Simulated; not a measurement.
Consider RhSe2 (1T sheet).

The cell holds 3 atoms: 1 Rh and 2 Se. Its edges and angles: a = 3.511 Å, b = 3.511 Å, c = 29.947 Å, α = 90.0°, β = 90.0°, γ = 120.0°. Vacuum lies along c.

```xyz
3
Lattice="0.0000 2.4825 2.4825 2.4825 -2.4825 0.0000 17.2899 17.2899 -17.2899" Properties=species:S:1:pos:R:3
Rh    5.5060    5.5060   -5.5060
Se    7.9506    5.4682   -5.4682
Se    5.5439    5.5439   -3.0614
```

The structure was relaxed with LDA. The structure was generated from a model, not taken from a measurement. The runs that relaxed it are not among those shown. The program's search for lower electronic states was switched off, so nothing shows that the state found is the lowest. PAW set soft_2, made with PBE.

A constrained-RPA run (non-magnetic LDA; Rh t2g + anion p, bands v9 to v1, 6×6×1 mesh, medium accuracy) builds 9 functions on bands 6.4 eV wide, with 17.0 electrons in the window. The bare on-site interaction is 15.9 eV and the bare J 0.63 eV.

**Question.** What U and J survive the screening?

On the Rh t2g shell, U = 3.59 eV (23 % of the bare value), U′ = 2.67 eV, J = 0.45 eV.

The parent state is non-magnetic and the interaction static (zero frequency); U depends on the window and the orbitals, so it belongs to this model alone. A window that holds the anion p bands defines a model with explicit ligands; its U belongs to that model and is not the U of DFT+U.

The run (SCF and constrained RPA, LDA, RhSe2, 3 atoms, k-mesh 12×12×1, cutoff 420 eV, screening k-mesh 6×6×1) took 11 min on 4 threads of Arm Neoverse V1, shared host.

[Paths, hosts, dates, memory and timing lines, banners, echoed tables and standing remarks are left out of the program output.]

[Logs are printed without paths, hosts, clocks, repeated set-up lines and the standing remarks that a program may print on its own settings, such as how far it seeks lower states.]

[Runs of the session that timed out or met a known fault of the program may be left out.]

[Hosts, paths, dates, database ids (printed as entryN), source tags and the programs' standing remarks are cut or masked in the printed files.]
